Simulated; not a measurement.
# Band gap of AsP (puckered monolayer) from density functionals to GW

What gap does each level of theory give for AsP (puckered monolayer), and in what time?

Main program and level: unnamed code; density functionals, hybrids and G0W0, plane waves, PAW.

## (1) Starting point

The cell holds 4 atoms: 2 P and 2 As. Its edges and angles: a = 4.368 Å, b = 3.507 Å, c = 28.000 Å, α = 90.0°, β = 90.0°, γ = 90.0°. Vacuum lies along c.

The structure was relaxed with PBEsol. The runs that relaxed it are not among those shown. The Coulomb interaction is cut off across the vacuum.

The logs state that the PAW files were generated under PBE.

## (2) PBEsol on the 4×6×1 mesh

Levels along a band path and on the mesh show where this functional puts the band edges.

This step: DFT, PBEsol, plane waves, PAW; PAW set soft_1.

File input.yaml:

```yaml
crystal:
  lattice:
    - [4.3684249849, 0.0, 0.0]
    - [0.0, 3.5070573248, 0.0]
    - [0.0, 0.0, 28.0]
  atoms:
    - { symbol: P, position: [0.0561186001, 0.0, 0.5382768935] }
    - { symbol: As, position: [0.4195760041, 0.5, 0.5427027093] }
    - { symbol: As, position: [0.5804239959, 0.5, 0.4572972907] }
    - { symbol: P, position: [0.9438813999, 0.0, 0.4617231065] }
  periodic: [true, true, false]
kpoints:
  mp_grid: { grid: [4, 6, 1] }
  band_path:
    path: [[0, 0, 0], [0.5, 0, 0], [0.5, 0.5, 0], [0, 0.5, 0], [0, 0, 0]]
    npoints: 10
hamiltonian:
  xc: pbesol
  pseudopotentials: { kind: paw, paw: { folder: soft_1 }, xc_functional: pbe }
scf:
  occupations: { method: fermi_dirac, width: 0.02 }
  n_extra_bands: 5
output:
  eigenvalues: true
  write_density: true
  write_potential: true
  elf: true
  volumetric_format: npy
```

On the command line:

```bash
> dft run input.yaml --threads 4 --pin off --max-ram 17510MiB --backend cpu --events-out ev --progress --plain --runs-dir out
```

Numbers of over 12 decimals in the logs are rounded to 6 here.

What it wrote:

```text
scf.n_extra_bands = 5 over 20 filled bands (N_el = 40.0): the run solves 25 bands
Engine: dft, aarch64-unknown-linux-gnu
Pseudopotentials: kind: paw
Pseudopotential: P, paw, valence charge 5, recommended cutoff 420 eV (normal), soft_1/P.paw
Pseudopotential: As, paw, valence charge 15, recommended cutoff 420 eV (normal), soft_1/As.paw
Functional definition: PBEsol
  exchange = pbesol_x
  correlation = pbesol_c
Crystal: 4 atoms, lattice volume = 428.969 Å³
Basis set: ecut = 420 eV, 8397 PW (Γ)
Bands: 25, of which v1, the nominal top of the filled ones, is band 20 counted from 1 (19 counted from 0)
Symmetry: 4 space group operations
Space group: P2/m (ITA 10), of the structure as read, at distance tolerance 7.5e-5 Å
k-points: 12 of 24
Non-local potential: P, projectors of the file, l = 0: 2, l = 1: 2, l = 2: 1
Non-local potential: As, projectors of the file, l = 0: 2, l = 1: 2, l = 2: 3, l = 3: 1
PAW form: soft (Blöchl's): semilocal exchange-correlation on the pseudo side does not see the compensation charge
PAW frozen core: P, regenerated for the run's functional, and the local potential with it (the file was generated under x = pbe(κ = 0.804, μ = 0.219515), c = pbe(β = 0.066725))
PAW frozen core: As, regenerated for the run's functional, and the local potential with it (the file was generated under x = pbe(κ = 0.804, μ = 0.219515), c = pbe(β = 0.066725))
PAW one-centre angular grid: P, 110 points (default); XC on 64 Gauss nodes
PAW one-centre angular grid: As, 590 points (default); XC on 64 Gauss nodes
Initial density: superposition of atomic densities (neutral atoms: chi_scale 0, normalization atom)
Initial wavefunctions: pseudopotential atomic-orbital guess
Functional: x = pbesol(κ = 0.804, μ = 0.123457), c = pbesol(β = 0.046)
iter 1 solved again at ethr=2.11e-3 eV; its pass at ethr=3.10e-3 eV (dr2=8.43e-1 eV) is discarded
SCF iter   1: F=—  HF=-11105.913984 eV  |F-HF|=—  |Δ(HF+E_count)|=         —  Δρ=1.48e-2  dr2=8.42e-1  ethr=2.11e-3  ⟨swp⟩=1.2  Hψ=2777  notcnv=0
preconditioner: auto → Resta (q_TF=auto, 1.837 Å⁻¹)  ε∞=1.8  [insulator: Δε(μ)=0.890 eV  Ē_g=9.015 eV  σ=0.020 eV  W_gap=1.00  n_scr=44 (ndim 8)  ℏωp=8.0 eV  f_vac=0.755  D(μ)=0.00/eV (n_scr^D=0)  ε∞_Penn≈1.8  vacuum switching on, ρ_ref=5.9e-3 e/Å³]
SCF iter   2: F=—  HF=-11105.727053 eV  |F-HF|=—  |Δ(HF+E_count)|=   1.87e-1  Δρ=7.38e-3  dr2=1.65e-1  ethr=2.10e-3  ⟨swp⟩=3.1  Hψ=518  notcnv=0
SCF iter   3: F=—  HF=-11105.697297 eV  |F-HF|=—  |Δ(HF+E_count)|=   2.98e-2  Δρ=2.13e-3  dr2=3.53e-2  ethr=4.12e-4  ⟨swp⟩=3.3  Hψ=582  notcnv=0  defer=4
SCF iter   4: F=—  HF=-11105.689217 eV  |F-HF|=—  |Δ(HF+E_count)|=   8.08e-3  Δρ=3.79e-4  dr2=4.54e-4  ethr=8.82e-5  ⟨swp⟩=3.8  Hψ=564  notcnv=0  defer=5
SCF iter   5: F=—  HF=-11105.689655 eV  |F-HF|=—  |Δ(HF+E_count)|=   4.39e-4  Δρ=8.74e-5  dr2=6.85e-5  ethr=1.13e-6  ⟨swp⟩=3.3  Hψ=715  notcnv=0  defer=6
SCF iter   6: F=—  HF=-11105.689674 eV  |F-HF|=—  |Δ(HF+E_count)|=   1.87e-5  Δρ=3.44e-5  dr2=1.19e-5  ethr=1.71e-7  ⟨swp⟩=2.8  Hψ=586  notcnv=0  defer=6
SCF iter   7: F=—  HF=-11105.689673 eV  |F-HF|=—  |Δ(HF+E_count)|=   9.27e-7  Δρ=1.17e-5  dr2=1.24e-6  ethr=2.98e-8  ⟨swp⟩=3.1  Hψ=486  notcnv=0  defer=6
SCF iter   8: F=—  HF=-11105.689673 eV  |F-HF|=—  |Δ(HF+E_count)|=   1.90e-7  Δρ=2.90e-6  dr2=1.02e-7  ethr=3.11e-9  ⟨swp⟩=2.6  Hψ=551  notcnv=0  defer=6
SCF iter   9: F=-11105.689673 eV  HF=-11105.689673 eV  |F-HF|=1.97e-9  |Δ(HF+E_count)|=   4.23e-9  Δρ=5.96e-7  dr2=2.85e-9  ethr=2.50e-10  ⟨swp⟩=10.2  Hψ=1043  notcnv=0
SCF 1 converged in 9 iterations: F = -11105.689673 eV  dr2 = 2.85e-9
[...]
NSCF: frozen V_eff on 41 k-points
WARN: The output density's exchange-correlation potential varies sharply where the density is thin. Do not read a vacuum level from v_tot or v_xc, or from such a field of the output density. On a cell that repeats whose density bears no net charge and no dipole along the vacuum's axis use v_es (v_loc + v_h of the components); under efield.dipole_correction with no amplitude use v_es + v_field, which holds any externa [...]
SCF converged after 9 iterations
Free energy (F): -11105.689673 eV
Harris-Foulkes:  -11105.689673 eV  (|F-HF|=1.97e-9)
Internal energy: -11105.689673 eV  (E = F + TS)
E sigma→0 (E₀):  -11105.689673 eV
Fermi energy:    -4.346584 eV
--- Per-component energies (eV) ---
  E_band       = -1021.642122
  E_kinetic    = 329.121403
  E_local      = -57041.170731  (includes V_loc(G=0)·N_el)
  E_nonlocal   = -717.524116
  E_hartree    = 28458.694730
  E_xc         = -282.445209
  E_vxc        = -267.020792  (∫ρ·V_xc dr)
  E_paw        = -5028.892285  (= ΣΔE_a)
  E_vpaw       = -242.431275  (= ΣTr[D̂ρ^β])
  E_aug_tail   = -0.000013  (compensation charges beyond the density's cutoff)
  E_ewald      = 23174.501495
  E_core_change = 2.025053  (= ΣΔE_core)
  E_smearing   = -0.000000  (= −TS)
  E_closure    = -0.000000  (closes the sum)
  Σ components = -11105.689673   (vs F -11105.689673, Δ=0.00e0)
--- Band table (eV; the first three rows and the last of 12) ---
  k-point 0: bands = [... 16 lower, -7.9925, -6.5487, -6.1394, -4.6804, -4.0128, -2.9903, -2.0335, -1.2113, ... 1 higher]
  k-point 1: bands = [... 16 lower, -8.7569, -6.8574, -6.3666, -4.9538, -3.7211, -2.5492, -1.2230 (-1.2230°), -1.0582, ... 1 higher]
  k-point 2: bands = [... 16 lower, -8.0338, -6.9527, -6.4252, -5.6637, -3.7714, -2.9299, -2.6789, -2.0514, ... 1 higher]
  k-point 11: bands = [... 16 lower, -9.3763, -8.9957, -6.3300, -6.1176, -2.3327, -1.8903, -0.0436, 0.0505, ... 1 higher]
  ° read free of the cell's end (the report's vacuum.weakly_bound_levels)
```

Elapsed: 5.7 s, on 4 threads of Arm Neoverse V1, shared host; peak memory 0.74 GiB.

This step gave:

```yaml
filled_bands: 20
gap: 0.3987 eV
valence_top_at: k = (0.350, 0.000, 0.000)
conduction_bottom_at: Γ
least_direct_gap: 0.6676 eV
cell_height: 28 Å
thickness_between_outer_atoms: 2.391 Å
ionisation_potential_top_face: 4.411 eV
electron_affinity_top_face: 4.013 eV
```

Over mesh and path the gap is 0.399 eV, from k = (0.350, 0.000, 0.000) to k = Γ. The least direct gap found is 0.668 eV, at k = Γ. The program's warnings for this run: xc potential rough in thin density.

## (3) PBEsol+SOC on the 6×8×1 mesh

This run has two-component orbitals with spin-orbit coupling.

This step: DFT, PBEsol with spin-orbit coupling, plane waves, PAW; PAW set soft_1.

input.yaml: that of step 2 with these lines changed.

```diff
@@ -12,3 +12,3 @@
 kpoints:
-  mp_grid: { grid: [4, 6, 1] }
+  mp_grid: { grid: [6, 8, 1] }
   band_path:
@@ -18,11 +18,10 @@
   xc: pbesol
-  pseudopotentials: { kind: paw, paw: { folder: soft_1 }, xc_functional: pbe }
+  pseudopotentials: { kind: paw_fr, paw: { folder: soft_1 }, xc_functional: pbe }
 scf:
   occupations: { method: fermi_dirac, width: 0.02 }
-  n_extra_bands: 5
+  n_extra_bands: 10
+magnetization:
+  noncollinear: true
+  spin_orbit: true
 output:
   eigenvalues: true
-  write_density: true
-  write_potential: true
-  elf: true
-  volumetric_format: npy
```

What it wrote:

```text
[...]
non-collinear run that drives no moment, with spin-orbit: no starting moment large enough to seed its density (crystal.atoms[].spin), no starting occupations that ask for one, no magnetisation constraint and no magnetic field, so the semilocal B_xc is pinned to zero
Crystal: 4 atoms, lattice volume = 428.969 Å³
Basis set: ecut = 420 eV, 8397 PW (Γ)
Bands: 50, of which v1, the nominal top of the filled ones, is band 40 counted from 1 (39 counted from 0)
Symmetry: 4 space group operations + 4 with time reversal
[...]
k-points: 20 of 48
Projection manifold: j_resolved (fully-relativistic pseudo-atomic orbitals)
[...]
SCF iter   1: F=—  HF=-11106.154735 eV  |F-HF|=—  |Δ(HF+E_count)|=         —  Δρ=1.48e-2  dr2=8.38e-1  dr2_m=0.00e0 (ungated)  ethr=2.07e-3  |M|=0.00e0 ∫|m|=0.00e0 μB  |m|>n=0.0e0 m-floor=0.0e0 τ_xc=0.0e0  β_m=0.30  ⟨swp⟩=1.4  Hψ=4162  notcnv=0
[...]
site 1: m = (+0.0000, +0.0000, +0.0000) μB, |m| = 0.0000 μB  (R = 0.98 Å)
  site 2: m = (+0.0000, +0.0000, +0.0000) μB, |m| = 0.0000 μB  (R = 0.98 Å)
  site 3: m = (+0.0000, +0.0000, +0.0000) μB, |m| = 0.0000 μB  (R = 0.91 Å)
Free energy (F): -11105.930699 eV
[...]
Internal energy: -11105.930699 eV  (E = F + TS)
E sigma→0 (E₀):  -11105.930699 eV
Entropy (-TS):   -0.000000 eV (-0.000 meV/atom)
Fermi energy:    -4.239239 eV
[...]
--- Band table (eV; the first three rows and the last of 20) ---
  k-point 0: bands = [... 36 lower, -6.1468, -6.1468, -4.6882, -4.6882, -4.0256, -4.0256, -3.0035, -3.0035, ... 6 higher]
  k-point 1: bands = [... 36 lower, -6.4394, -6.4394, -4.8388, -4.8388, -3.8609, -3.8609, -2.2023, -2.2023, ... 6 higher]
  k-point 2: bands = [... 36 lower, -6.2784, -6.2784, -5.3065, -5.3065, -3.4115, -3.4115, -3.3245, -3.3245, ... 6 higher]
  k-point 19: bands = [... 36 lower, -6.3480, -6.3480, -6.1210, -6.1210, -2.3501, -2.3501, -1.9013, -1.9013, ... 6 higher]
  ° read free of the cell's end (the report's vacuum.weakly_bound_levels)
[key lines of the parts left out:]
SCF converged after 8 iterations
Magnetization: |M| = 0.0000 μB,  M = (+0.0000, +0.0000, +0.0000) μB
```

It took 69 s on 4 threads; peak memory 1.7 GiB.

This step gave:

| Property | Result |
| --- | --- |
| filled bands | 40 |
| gap | 0.3970 eV |
| valence top at | k = (0.350, 0.000, 0.000) |
| conduction bottom at | Γ |
| least direct gap | 0.6625 eV |
| cell height | 28 Å |
| thickness between outer atoms | 2.391 Å |
| ionisation potential (top face) | 4.423 eV |
| electron affinity (top face) | 4.026 eV |

Over mesh and path the gap is 0.397 eV, from k = (0.350, 0.000, 0.000) to k = Γ. The least direct gap found is 0.663 eV, at k = Γ. PBEsol+SOC against PBEsol: 0.397 − 0.399 = −0.002 eV. The runs also differ in mesh (4×6×1 and 6×8×1), so how much of this comes from spin-orbit coupling alone is not known.

## (4) r2SCAN on the 6×8×1 mesh

r2SCAN is a meta-GGA: it depends on the kinetic-energy density as well as on the density and its gradient.

This step: DFT, r2SCAN, plane waves, PAW; PAW set soft_1.

File input.yaml:

```yaml
crystal:
  lattice:
    - [4.3684249849, 0.0, 0.0]
    - [0.0, 3.5070573248, 0.0]
    - [0.0, 0.0, 28.0]
  atoms:
    - { symbol: P, position: [0.0561186001, 0.0, 0.5382768935] }
    - { symbol: As, position: [0.4195760041, 0.5, 0.5427027093] }
    - { symbol: As, position: [0.5804239959, 0.5, 0.4572972907] }
    - { symbol: P, position: [0.9438813999, 0.0, 0.4617231065] }
  periodic: [true, true, false]
kpoints:
  mp_grid: { grid: [6, 8, 1] }
  band_path:
    path:
      - [0.0, 0.0, 0.0]
      - [0.5, 0.0, 0.0]
      - [0.5, 0.5, 0.0]
      - [0.0, 0.5, 0.0]
      - [0.35, 0.0, 0.0]
    npoints: 1
hamiltonian:
  xc: r2scan
  pseudopotentials: { kind: paw, paw: { folder: soft_1 } }
scf:
  occupations: { method: fixed }
  n_extra_bands: 5
output:
  eigenvalues: true
  write_density: true
  write_potential: true
  elf: true
  volumetric_format: npy
```

What it wrote:

```text
[...]
Crystal: 4 atoms, lattice volume = 428.969 Å³
Basis set: ecut = 500 eV, 10869 PW (Γ), exchange–correlation on 128×108×864 points (64 copies of the dense FFT grid, shifted against one another)
Bands: 25, of which v1, the nominal top of the filled ones, is band 20 counted from 1 (19 counted from 0)
Symmetry: 4 space group operations
[...]
k-points: 20 of 48
[...]
k-point 1: bands = [... 16 lower, -8.8447, -6.9249, -6.6342, -4.9994, -3.7948, -2.0656, -1.4537 (-1.4537°), -1.1210, ... 1 higher]
  k-point 2: bands = [... 16 lower, -8.7234, -7.2717, -6.4906, -5.4698, -3.2902, -3.2132, -1.6530, -0.9142, ... 1 higher]
  k-point 19: bands = [... 16 lower, -9.7136, -9.3030, -6.5543, -6.3625, -2.2199, -1.6962, 0.1662, 0.2209, ... 1 higher]
  ° read free of the cell's end (the report's vacuum.weakly_bound_levels)
[key lines of the parts left out:]
SCF converged after 8 iterations
Free energy (F): -11247.171161 eV
Fermi energy:    -4.615220 eV
```

Wall time 13 s (4 threads); peak memory 1.5 GiB.

This step gave:

- gap: 0.6085 eV
- valence top at: k = (0.350, 0.000, 0.000)
- conduction bottom at: Γ
- least direct gap: 0.8792 eV
- ionisation potential (top face): 4.575 eV
- electron affinity (top face): 3.967 eV

Over mesh and listed points the gap is 0.609 eV, from k = (0.350, 0.000, 0.000) to k = Γ. The least direct gap found is 0.879 eV, at k = Γ. On the 6×8×1 mesh alone the same run gives 0.648 eV, so that mesh misses an edge of r2SCAN: 0.648 − 0.609 = +0.039 eV. r2SCAN against PBEsol: 0.609 − 0.399 = +0.210 eV. The runs also differ in mesh (4×6×1 and 6×8×1) and plane-wave cutoff (420 eV and 500 eV), so how much of this comes from the functional alone is not known. The program's warnings for this run: xc potential rough in thin density.

## (5) HSE06 on the 4×4×1 mesh

HSE06 mixes in a quarter of exact exchange at short range.

This step: DFT, HSE06, plane waves, PAW; PAW set soft_1.

input.yaml: that of step 4 with these lines changed.

```diff
@@ -12,3 +12,3 @@
 kpoints:
-  mp_grid: { grid: [6, 8, 1] }
+  mp_grid: { grid: [4, 4, 1] }
   band_path:
@@ -22,3 +22,3 @@
 hamiltonian:
-  xc: r2scan
+  xc: hse06
   pseudopotentials: { kind: paw, paw: { folder: soft_1 } }
@@ -27,2 +27,3 @@
   n_extra_bands: 5
+  convergence: { dr2_threshold: 1.0e-10 }
 output:
```

What it wrote:

```text
[...]
davidson cushion auto → on  (no smearing: the cushion is to keep the highest requested band from converging to the state above it; pin scf.eigensolver.cushion to override)
Crystal: 4 atoms, lattice volume = 428.969 Å³
Basis set: ecut = 420 eV, 8397 PW (Γ)
Bands: 25, of which v1, the nominal top of the filled ones, is band 20 counted from 1 (19 counted from 0)
Symmetry: 4 space group operations
[...]
k-points: 9 of 16
[...]
k-point 0: bands = [... 16 lower, -8.6567, -7.0564, -6.6258, -5.0620, -3.7334, -2.5799, -1.5230, -0.6675, ... 1 higher]
  k-point 1: bands = [... 16 lower, -9.1678, -7.5441, -6.7701, -5.7132, -3.0312, -3.0052, -1.3815, -0.5808, ... 1 higher]
  k-point 2: bands = [... 16 lower, -7.9791, -7.4669, -7.4367, -6.7692, -3.0424, -2.9130, -2.7768, -2.6212, ... 1 higher]
  k-point 8: bands = [... 16 lower, -10.1324, -9.6848, -6.9097, -6.6090, -1.9326, -1.4401, 0.5595, 0.6909, ... 1 higher]
  the weakly bound empty levels are not read free of the cell's end (exact_exchange)
[key lines of the parts left out:]
Free energy (F): -11226.490677 eV
Fermi energy:    -5.062017 eV
```

Elapsed: 98 s, on 4 threads; peak memory 6.5 GiB.

This step gave:

```
gap                             : 0.9841 eV
valence top at                  : k = (0.350, 0.000, 0.000)
conduction bottom at            : Γ
least direct gap                : 1.329 eV
ionisation potential (top face) : 4.717 eV
electron affinity (top face)    : 3.733 eV
exact-exchange fraction         : 0.25
```

Over mesh and listed points the gap is 0.984 eV, from k = (0.350, 0.000, 0.000) to k = Γ. The least direct gap found is 1.329 eV, at k = Γ. On the 4×4×1 mesh alone the same run gives 1.329 eV, so that mesh misses an edge of HSE06: 1.329 − 0.984 = +0.345 eV. HSE06 against PBEsol: 0.984 − 0.399 = +0.585 eV. The runs also differ in mesh (4×6×1 and 4×4×1), so how much of this comes from the functional alone is not known. The program's warnings for this run: xc potential rough in thin density.

## (6) PBE0 on the 4×4×1 mesh

PBE0 mixes in a quarter of exact exchange at all distances.

This step: DFT, PBE0, plane waves, PAW; PAW set soft_1.

input.yaml: that of step 5 with these lines changed.

```diff
@@ -22,3 +22,3 @@
 hamiltonian:
-  xc: hse06
+  xc: pbe0
   pseudopotentials: { kind: paw, paw: { folder: soft_1 } }
@@ -27,8 +27,3 @@
   n_extra_bands: 5
-  convergence: { dr2_threshold: 1.0e-10 }
 output:
   eigenvalues: true
-  write_density: true
-  write_potential: true
-  elf: true
-  volumetric_format: npy
```

What it wrote:

```text
[...]
Crystal: 4 atoms, lattice volume = 428.969 Å³
Basis set: ecut = 420 eV, 8397 PW (Γ)
Bands: 25, of which v1, the nominal top of the filled ones, is band 20 counted from 1 (19 counted from 0)
Symmetry: 4 space group operations
[...]
k-points: 9 of 16
[...]
SCF iter   6: F=-11223.372213 eV  HF=-11223.372235 eV  |F-HF|=2.18e-5  |Δ(HF+E_count)|=   6.44e-7  Δρ=4.41e-5  dr2=2.49e-5  ethr=1.86e-7  ⟨swp⟩=4.2  Hψ=682  notcnv=0  defer=1
[...]
k-point 0: bands = [... 16 lower, -9.0399, -7.4429, -6.9844, -5.4047, -3.3903, -2.2243, -1.1570, -0.2897, ... 1 higher]
  k-point 1: bands = [... 16 lower, -9.5690, -7.8970, -7.1320, -6.0664, -2.6786, -2.6708, -1.0229, -0.2019, ... 1 higher]
  k-point 2: bands = [... 16 lower, -8.3455, -7.8210, -7.8155, -7.1324, -2.7003, -2.5707, -2.4367, -2.2828, ... 1 higher]
  k-point 8: bands = [... 16 lower, -10.5359, -10.0868, -7.2910, -6.9745, -1.5760, -1.0784, 0.9437, 1.0847, ... 1 higher]
  the weakly bound empty levels are not read free of the cell's end (exact_exchange)
[key lines of the parts left out:]
Free energy (F): -11226.767430 eV
Fermi energy:    -5.404710 eV
```

The job ended after 89 s (4 threads; peak memory 6.5 GiB; 5.6 min of CPU time).

This step gave:

```yaml
gap: 1.581 eV
valence_top_at: k = (0.350, 0.000, 0.000)
conduction_bottom_at: Γ
least_direct_gap: 2.014 eV
ionisation_potential_top_face: 4.971 eV
electron_affinity_top_face: 3.390 eV
exact_exchange_fraction: 0.25
```

Over mesh and listed points the gap is 1.581 eV, from k = (0.350, 0.000, 0.000) to k = Γ. The least direct gap found is 2.014 eV, at k = Γ. On the 4×4×1 mesh alone the same run gives 2.014 eV, so that mesh misses an edge of PBE0: 2.014 − 1.581 = +0.433 eV. PBE0 against HSE06: 1.581 − 0.984 = +0.597 eV, with the same mesh, files and cutoff, and both edges at the same k points.

(Part 1 of 2 ends here.)

[Paths, hosts, dates, memory and timing lines, banners, echoed tables and standing remarks are left out of the program output.]

[Logs are printed without paths, hosts, clocks, repeated set-up lines and the standing remarks that a program may print on its own settings, such as how far it seeks lower states.]

[Runs of the session that timed out or met a known fault of the program may be left out.]

[Cells called generated may have been cut or substituted from an entry of the Crystallography Open Database or the Materials Project.]

[Hosts, paths, dates, database ids (printed as entryN), source tags and the programs' standing remarks are cut or masked in the printed files.]
